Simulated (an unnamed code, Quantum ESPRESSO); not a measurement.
# Gate doping of honeycomb AlAs, 1 layer, part 3 of 7

How rigid are the bands of honeycomb AlAs, 1 layer under field-effect doping?

Quantum ESPRESSO 7.5; plane-wave DFT, PBE, GBRV ultrasoft pseudopotentials; geometry by the unnamed code with PAW datasets.

So far. Step 3 (Self-consistent run: neutral sheet, no gate): The run needed 16 iterations to bring the estimated error under 1e-07 Ry.

## Step 6: Bands along a path: neutral sheet, no gate

A bands run reads the converged density and follows the path given under K_POINTS.

Input file g0.bands.in:

```
&control
  prefix = 'g0.bands'
  outdir = './out'
  pseudo_dir = './pseudo'
  calculation = 'bands'
  tefield = .true.
  dipfield = .true.
/
&system
  ibrav = 0
  nat = 2
  ntyp = 2
  ecutwfc = 40
  ecutrho = 200
  occupations = 'smearing'
  smearing = 'fd'
  degauss = 0.004
  edir = 3
  emaxpos = 0.245778
  eopreg = 0.01
  eamp = 0.0
  nbnd = 10
/
&electrons
  conv_thr = 1e-07
  mixing_beta = 0.4
  electron_maxstep = 120
  mixing_mode = 'local-TF'
/
ATOMIC_SPECIES
  As  74.9216  as_pbe_v1.uspp.F.UPF
  Al  26.9815  al_pbe_v1.uspp.F.UPF
CELL_PARAMETERS angstrom
  4.05810961579505 -0.00000000000000 0.00000000000000
  -2.02905480789752 3.51442601862042 -0.00000000000000
  0.00000000000000 -0.00000000000000 22.50000000000000
ATOMIC_POSITIONS crystal
  As  0.666666666667 0.333333333333 0.490241515510
  Al  0.333333333333 0.666666666667 0.509758484490
K_POINTS crystal_b
4
  0.0000000000 0.0000000000 0.0000000000 14
  0.5000000000 0.0000000000 0.0000000000 14
  0.3333333333 0.3333333333 0.0000000000 14
  0.0000000000 0.0000000000 0.0000000000 1
```

Command:

```sh
$ cp -r out/g0.save out/g0.bands.save
$ cp out/g0.xml out/g0.bands.xml
$ OMP_NUM_THREADS=1 mpirun -n 4 pw.x -nk 4 -in g0.bands.in > g0.bands.out
```

Output:

```text
[banner, memory and clock lines left out]
Program PWSCF v.7.5 starts

          URL

     Presently no symmetry can be used with electric field

     Atomic positions and unit cell read from directory:
     ./out/g0.bands.save/

     G-vector sticks info

     bravais-lattice index     =            0
     lattice parameter (alat)  =       7.6687  a.u.
     unit-cell volume          =    2165.4956 (a.u.)^3
     number of atoms/cell      =            2
     number of atomic types    =            2
     number of electrons       =         8.00
     number of Kohn-Sham states=           10
     kinetic-energy cutoff     =      40.0000  Ry
     charge density cutoff     =     200.0000  Ry
     Exchange-correlation= SLA  PW   PBE  PBE
                           (   1   4   3   4   0   0   0)

     celldm(1)=   7.668716  celldm(2)=   0.000000  celldm(3)=   0.000000
     celldm(4)=   0.000000  celldm(5)=   0.000000  celldm(6)=   0.000000

     crystal axes: (cart. coord. in units of alat)
               a(1) = (   1.000000  -0.000000   0.000000 )
               a(2) = (  -0.500000   0.866025  -0.000000 )
               a(3) = (   0.000000  -0.000000   5.544453 )

     reciprocal axes: (cart. coord. in units 2 pi/alat)
               b(1) = (  1.000000  0.577350  0.000000 )
               b(2) = (  0.000000  1.154701  0.000000 )
               b(3) = (  0.000000  0.000000  0.180360 )

     PseudoPot. # 1 for As read from file:
     ./pseudo/as_pbe_v1.uspp.F.UPF
     Pseudo is Ultrasoft + core correction, Zval =  5.0
     Generated by new atomic code, or converted to UPF format
     Using radial grid of  875 points,  6 beta functions with:
                l(1) =   0
                l(2) =   0
                l(3) =   1
                l(4) =   1
                l(5) =   2
                l(6) =   2
     Q(r) pseudized with  8 coefficients,  rinner =    1.300   1.300   1.300
                                                       1.300   1.300

     PseudoPot. # 2 for Al read from file:
     ./pseudo/al_pbe_v1.uspp.F.UPF
     Pseudo is Ultrasoft + core correction, Zval =  3.0
     Generated by new atomic code, or converted to UPF format
     Using radial grid of  893 points,  3 beta functions with:
                l(1) =   0
                l(2) =   1
                l(3) =   2
     Q(r) pseudized with  8 coefficients,  rinner =    0.900   0.900   0.900
                                                       0.900   0.900

     atomic species   valence    mass     pseudopotential
     As                5.00    74.92160     As( 1.00)
     Al                3.00    26.98150     Al( 1.00)

     No symmetry found

   Cartesian axes

     site n.     atom                  positions (alat units)
         1        As     tau(   1) = (   0.5000000   0.2886751   2.7181213  )
         2        Al     tau(   2) = (  -0.0000000   0.5773503   2.8263322  )

     number of k points=    43  Fermi-Dirac smearing, width (Ry)=  0.0040
                       cart. coord. in units 2pi/alat
        k(    1) = (   0.0000000   0.0000000   0.0000000), wk =   0.0465116
        k(    2) = (   0.0357143   0.0206197   0.0000000), wk =   0.0465116
        k(    3) = (   0.0714286   0.0412393   0.0000000), wk =   0.0465116
        k(    4) = (   0.1071429   0.0618590   0.0000000), wk =   0.0465116
        k(    5) = (   0.1428571   0.0824786   0.0000000), wk =   0.0465116
        k(    6) = (   0.1785714   0.1030983   0.0000000), wk =   0.0465116
        k(    7) = (   0.2142857   0.1237179   0.0000000), wk =   0.0465116
        k(    8) = (   0.2500000   0.1443376   0.0000000), wk =   0.0465116
        k(    9) = (   0.2857143   0.1649572   0.0000000), wk =   0.0465116
        k(   10) = (   0.3214286   0.1855769   0.0000000), wk =   0.0465116
        k(   11) = (   0.3571429   0.2061965   0.0000000), wk =   0.0465116
        k(   12) = (   0.3928571   0.2268162   0.0000000), wk =   0.0465116
        k(   13) = (   0.4285714   0.2474358   0.0000000), wk =   0.0465116
        k(   14) = (   0.4642857   0.2680555   0.0000000), wk =   0.0465116
        k(   15) = (   0.5000000   0.2886751   0.0000000), wk =   0.0465116
        k(   16) = (   0.4880952   0.3092948   0.0000000), wk =   0.0465116
        k(   17) = (   0.4761905   0.3299144   0.0000000), wk =   0.0465116
        k(   18) = (   0.4642857   0.3505341   0.0000000), wk =   0.0465116
        k(   19) = (   0.4523810   0.3711537   0.0000000), wk =   0.0465116
        k(   20) = (   0.4404762   0.3917734   0.0000000), wk =   0.0465116
        k(   21) = (   0.4285714   0.4123930   0.0000000), wk =   0.0465116
        k(   22) = (   0.4166667   0.4330127   0.0000000), wk =   0.0465116
        k(   23) = (   0.4047619   0.4536324   0.0000000), wk =   0.0465116
        k(   24) = (   0.3928571   0.4742520   0.0000000), wk =   0.0465116
        k(   25) = (   0.3809524   0.4948717   0.0000000), wk =   0.0465116
        k(   26) = (   0.3690476   0.5154913   0.0000000), wk =   0.0465116
        k(   27) = (   0.3571429   0.5361110   0.0000000), wk =   0.0465116
        k(   28) = (   0.3452381   0.5567306   0.0000000), wk =   0.0465116
        k(   29) = (   0.3333333   0.5773503   0.0000000), wk =   0.0465116
        k(   30) = (   0.3095238   0.5361110   0.0000000), wk =   0.0465116
        k(   31) = (   0.2857143   0.4948717   0.0000000), wk =   0.0465116
        k(   32) = (   0.2619048   0.4536324   0.0000000), wk =   0.0465116
        k(   33) = (   0.2380952   0.4123930   0.0000000), wk =   0.0465116
        k(   34) = (   0.2142857   0.3711537   0.0000000), wk =   0.0465116
        k(   35) = (   0.1904762   0.3299144   0.0000000), wk =   0.0465116
        k(   36) = (   0.1666667   0.2886751   0.0000000), wk =   0.0465116
        k(   37) = (   0.1428571   0.2474358   0.0000000), wk =   0.0465116
        k(   38) = (   0.1190476   0.2061965   0.0000000), wk =   0.0465116
        k(   39) = (   0.0952381   0.1649572   0.0000000), wk =   0.0465116
        k(   40) = (   0.0714286   0.1237179   0.0000000), wk =   0.0465116
        k(   41) = (   0.0476190   0.0824786   0.0000000), wk =   0.0465116
        k(   42) = (   0.0238095   0.0412393   0.0000000), wk =   0.0465116
        k(   43) = (   0.0000000   0.0000000   0.0000000), wk =   0.0465116

     Dense  grid:   103391 G-vectors     FFT dimensions: (  36,  36, 192)

     Smooth grid:    74019 G-vectors     FFT dimensions: (  32,  32, 180)

     The potential is recalculated from file :
     ./out/g0.bands.save/charge-density

     negative rho (up, down):  3.741E-04 0.000E+00

     Adding external electric field

     Computed dipole along edir(3) :
        Dipole                0.1153 Ry au,          0.2932 Debye
        Dipole field          0.0007 Ry au,

        Potential amp.       -0.0564 Ry
        Total length         42.0936 bohr

     Starting wfcs are    8 randomized atomic wfcs +    2 random wfcs

     Band Structure Calculation
     Davidson diagonalization with overlap

     ethr =  1.25E-09,  avg # of iterations = 68.3

     End of band structure calculation

          k = 0.0000 0.0000 0.0000 (  9331 PWs)   bands (ev):

   -14.4603  -5.6218  -4.1688  -4.1688  -1.9010   0.1375   1.1199   1.1199
     1.1650   1.3111

          k = 0.0357 0.0206 0.0000 (  9313 PWs)   bands (ev):

   -14.4501  -5.6157  -4.2902  -4.1881  -1.7918   0.1591   1.0949   1.1658
     1.1803   1.3275

          k = 0.0714 0.0412 0.0000 (  9299 PWs)   bands (ev):

   -14.4197  -5.6035  -4.5868  -4.2435  -1.5336   0.2186   1.0414   1.2260
     1.3011   1.3767

          k = 0.1071 0.0619 0.0000 (  9279 PWs)   bands (ev):

   -14.3695  -5.6188  -4.9291  -4.3288  -1.2450   0.2872   1.0272   1.3019
     1.4601   1.5186

          k = 0.1429 0.0825 0.0000 (  9247 PWs)   bands (ev):

   -14.3008  -5.7804  -5.1405  -4.4353  -1.0121   0.3034   1.1484   1.4079
     1.5815   1.8084

          k = 0.1786 0.1031 0.0000 (  9255 PWs)   bands (ev):

   -14.2148  -6.1375  -5.1424  -4.5541  -0.8782   0.2579   1.3922   1.5483
     1.7459   2.0629

          k = 0.2143 0.1237 0.0000 (  9237 PWs)   bands (ev):

   -14.1138  -6.5589  -5.0507  -4.6772  -0.8481   0.1883   1.5604   1.7468
     1.8710   2.2073

          k = 0.2500 0.1443 0.0000 (  9237 PWs)   bands (ev):

   -14.0006  -6.9818  -4.9187  -4.7979  -0.8980   0.0889   1.5625   1.9571
     2.0179   2.6132

          k = 0.2857 0.1650 0.0000 (  9219 PWs)   bands (ev):

   -13.8792  -7.3840  -4.9108  -4.7627  -0.9935  -0.0712   1.5659   2.1804
     2.2470   3.0272

          k = 0.3214 0.1856 0.0000 (  9224 PWs)   bands (ev):

   -13.7548  -7.7526  -5.0118  -4.5915  -1.1076  -0.2918   1.6563   2.4373
     2.5091   3.3408

          k = 0.3571 0.2062 0.0000 (  9236 PWs)   bands (ev):

   -13.6340  -8.0768  -5.0981  -4.4138  -1.2254  -0.5378   1.8272   2.7262
     2.7986   3.6035

          k = 0.3929 0.2268 0.0000 (  9268 PWs)   bands (ev):

   -13.5251  -8.3459  -5.1671  -4.2414  -1.3410  -0.7670   2.0556   3.0434
     3.1132   3.7941

          k = 0.4286 0.2474 0.0000 (  9272 PWs)   bands (ev):

   -13.4374  -8.5490  -5.2175  -4.0911  -1.4499  -0.9437   2.3194   3.3669
     3.4446   3.7768

          k = 0.4643 0.2681 0.0000 (  9244 PWs)   bands (ev):

   -13.3801  -8.6759  -5.2482  -3.9854  -1.5358  -1.0492   2.5857   3.4170
     3.7990   3.8875

          k = 0.5000 0.2887 0.0000 (  9222 PWs)   bands (ev):

   -13.3601  -8.7192  -5.2584  -3.9468  -1.5695  -1.0833   2.7357   3.2960
     4.1217   4.2184

          k = 0.4881 0.3093 0.0000 (  9244 PWs)   bands (ev):

   -13.3583  -8.7169  -5.2861  -3.9421  -1.5547  -1.0582   2.7340   3.2969
     4.0047   4.2032

          k = 0.4762 0.3299 0.0000 (  9248 PWs)   bands (ev):

   -13.3530  -8.7099  -5.3650  -3.9288  -1.5190  -0.9776   2.7264   3.2979
     3.8107   4.2162

          k = 0.4643 0.3505 0.0000 (  9240 PWs)   bands (ev):

   -13.3443  -8.6987  -5.4851  -3.9084  -1.4798  -0.8329   2.7047   3.2924
     3.6308   4.2401

          k = 0.4524 0.3712 0.0000 (  9234 PWs)   bands (ev):

   -13.3324  -8.6836  -5.6341  -3.8826  -1.4480  -0.6245   2.6529   3.2671
     3.5134   4.2735

          k = 0.4405 0.3918 0.0000 (  9244 PWs)   bands (ev):

   -13.3179  -8.6652  -5.7999  -3.8524  -1.4254  -0.3626   2.5555   3.2304
     3.4739   4.3155

          k = 0.4286 0.4124 0.0000 (  9236 PWs)   bands (ev):

   -13.3010  -8.6445  -5.9723  -3.8186  -1.4101  -0.0599   2.4173   3.2185
     3.4758   4.3649

          k = 0.4167 0.4330 0.0000 (  9230 PWs)   bands (ev):

   -13.2826  -8.6225  -6.1429  -3.7821  -1.4007   0.2723   2.2619   3.2384
     3.4910   4.4193

          k = 0.4048 0.4536 0.0000 (  9238 PWs)   bands (ev):

   -13.2632  -8.6006  -6.3044  -3.7439  -1.3968   0.6224   2.1126   3.2799
     3.5078   4.4740

          k = 0.3929 0.4743 0.0000 (  9244 PWs)   bands (ev):

   -13.2438  -8.5804  -6.4508  -3.7053  -1.3979   0.9744   1.9915   3.3303
     3.5217   4.5205

          k = 0.3810 0.4949 0.0000 (  9250 PWs)   bands (ev):

   -13.2254  -8.5635  -6.5768  -3.6679  -1.4038   1.2875   1.9393   3.3677
     3.5408   4.5345

          k = 0.3690 0.5155 0.0000 (  9252 PWs)   bands (ev):

   -13.2091  -8.5511  -6.6780  -3.6338  -1.4133   1.4594   2.0520   3.3619
     3.5838   4.3621

          k = 0.3571 0.5361 0.0000 (  9250 PWs)   bands (ev):

   -13.1959  -8.5438  -6.7512  -3.6058  -1.4244   1.4810   2.3200   3.3219
     3.6318   4.1639

          k = 0.3452 0.5567 0.0000 (  9276 PWs)   bands (ev):

   -13.1871  -8.5411  -6.7949  -3.5867  -1.4341   1.4659   2.5754   3.3059
     3.6099   4.0549

          k = 0.3333 0.5774 0.0000 (  9264 PWs)   bands (ev):

   -13.1840  -8.5409  -6.8092  -3.5797  -1.4383   1.4581   2.6724   3.3634
     3.5195   4.0500

          k = 0.3095 0.5361 0.0000 (  9246 PWs)   bands (ev):

   -13.1986  -8.5341  -6.7573  -3.6124  -1.4131   1.4917   2.4802   3.0252
     3.7283   4.0270

          k = 0.2857 0.4949 0.0000 (  9236 PWs)   bands (ev):

   -13.2459  -8.4927  -6.6187  -3.7151  -1.3228   1.5640   2.1775   2.6475
     3.3847   4.1571

          k = 0.2619 0.4536 0.0000 (  9242 PWs)   bands (ev):

   -13.3273  -8.3919  -6.4181  -3.8789  -1.1632   1.5584   1.8972   2.4158
     2.9934   3.6942

          k = 0.2381 0.4124 0.0000 (  9252 PWs)   bands (ev):

   -13.4388  -8.2192  -6.1749  -4.0825  -0.9510   1.3737   1.6301   2.4294
     2.6636   3.2672

          k = 0.2143 0.3712 0.0000 (  9258 PWs)   bands (ev):

   -13.5722  -7.9731  -5.9045  -4.3035  -0.7165   1.1347   1.3612   2.2557
     2.6941   2.8848

          k = 0.1905 0.3299 0.0000 (  9254 PWs)   bands (ev):

   -13.7178  -7.6588  -5.6196  -4.5244  -0.5064   0.9285   1.1280   1.9979
     2.5291   2.5866

          k = 0.1667 0.2887 0.0000 (  9248 PWs)   bands (ev):

   -13.8658  -7.2849  -5.3325  -4.7324  -0.3887   0.7929   0.9506   1.8102
     2.2412   2.3034

          k = 0.1429 0.2474 0.0000 (  9244 PWs)   bands (ev):

   -14.0079  -6.8626  -5.0555  -4.9169  -0.4148   0.7115   0.8436   1.7112
     2.0193   2.0536

          k = 0.1190 0.2062 0.0000 (  9259 PWs)   bands (ev):

   -14.1375  -6.4089  -5.0657  -4.8009  -0.5645   0.6145   0.8128   1.6136
     1.8159   1.9882

          k = 0.0952 0.1650 0.0000 (  9245 PWs)   bands (ev):

   -14.2494  -5.9637  -5.1479  -4.5801  -0.7966   0.4923   0.8383   1.4704
     1.6339   2.0565

          k = 0.0714 0.1237 0.0000 (  9273 PWs)   bands (ev):

   -14.3399  -5.6615  -5.0452  -4.4021  -1.0943   0.3627   0.9088   1.3406
     1.4900   1.7472

          k = 0.0476 0.0825 0.0000 (  9285 PWs)   bands (ev):

   -14.4062  -5.6019  -4.6907  -4.2728  -1.4387   0.2467   1.0031   1.2437
     1.3638   1.4152

          k = 0.0238 0.0412 0.0000 (  9313 PWs)   bands (ev):

   -14.4467  -5.6139  -4.3273  -4.1948  -1.7584   0.1662   1.0861   1.1799
     1.1876   1.3330

          k = 0.0000 0.0000 0.0000 (  9331 PWs)   bands (ev):

   -14.4603  -5.6218  -4.1688  -4.1688  -1.9010   0.1375   1.1199   1.1199
     1.1650   1.3111

     XML data file, pseudopotentials, collected wavefunctions

```

Numbers from this step:

| Item | Value |
| --- | --- |
| valence top, on the run's zero | -3.580 eV |

Band numbers count within the set of bands kept for display. The electronic bands at the labelled points (eV, zero at the highest filled level of the SCF mesh; v1 is the highest filled band, c1 the lowest empty one):

```csv
point,v3,v2,v1,c1,c2,c3,c4
Γ,-2.04,-0.59,-0.59,1.68,3.72,4.70,4.70
halfway,-3.40,-1.34,-1.22,2.68,3.67,5.14,5.54
M,-5.14,-1.68,-0.37,2.01,2.50,6.32,6.88
halfway,-5.04,-2.56,-0.20,2.18,3.85,5.84,6.82
K,-4.96,-3.23,0.00,2.14,5.04,6.25,6.94
halfway,-3.71,-1.75,-1.15,3.19,4.37,4.53,5.39
Γ,-2.04,-0.59,-0.59,1.68,3.72,4.70,4.70
```

The electronic bands as a text plot (rows in eV, shown from -5.1 to 4.9 only):

```
    4.7 |+++++++                     +           +++++     ++++++
    4.3 |                           +               +++++++
    3.8 |+++++++++++               +                       ++++++
    3.4 |           +++           +
    3.0 |              +++      ++               ++++++++
    2.6 |     +++++++++   ++++++              +++        ++++
    2.2 |  +++         +++++++++++++++++++++++               +
    1.8 |++                                                   +++
    1.3 |
    0.9 |
    0.5 |
    0.1 |                             ******
   -0.3 |                 ************      *****
   -0.8 |*******       ***                       ***       ******
   -1.2 |  ***  *******                             *******  *
   -1.6 |     *****  ***********                    *********
   -2.0 |*******                *                  *       ******
   -2.4 |       *                ***           ****      **
   -2.8 |        **                 **      ***         *
   -3.3 |          *                  ******          **
   -3.7 |           *                               **
   -4.1 |            **                            *
   -4.5 |              *                       ****
   -4.9 |               ***********************
         Γ                   M           K                      Γ
```

Along this path the valence top lies at K and the conduction bottom at Γ.

(Part 3 of 7 ends here.)

[Logs are printed without paths, hosts, clocks, repeated set-up lines and the standing remarks that a program may print on its own settings, such as how far it seeks lower states.]

[Hosts, paths, dates, database ids (printed as entryN), source tags and the programs' standing remarks are cut or masked in the printed files.]

[Maps of the electrostatic potential energy from the unnamed code leave out the sawtooth potential of an applied field or a dipole correction, so their vacuum need not be flat; planar profiles and work functions include it.]
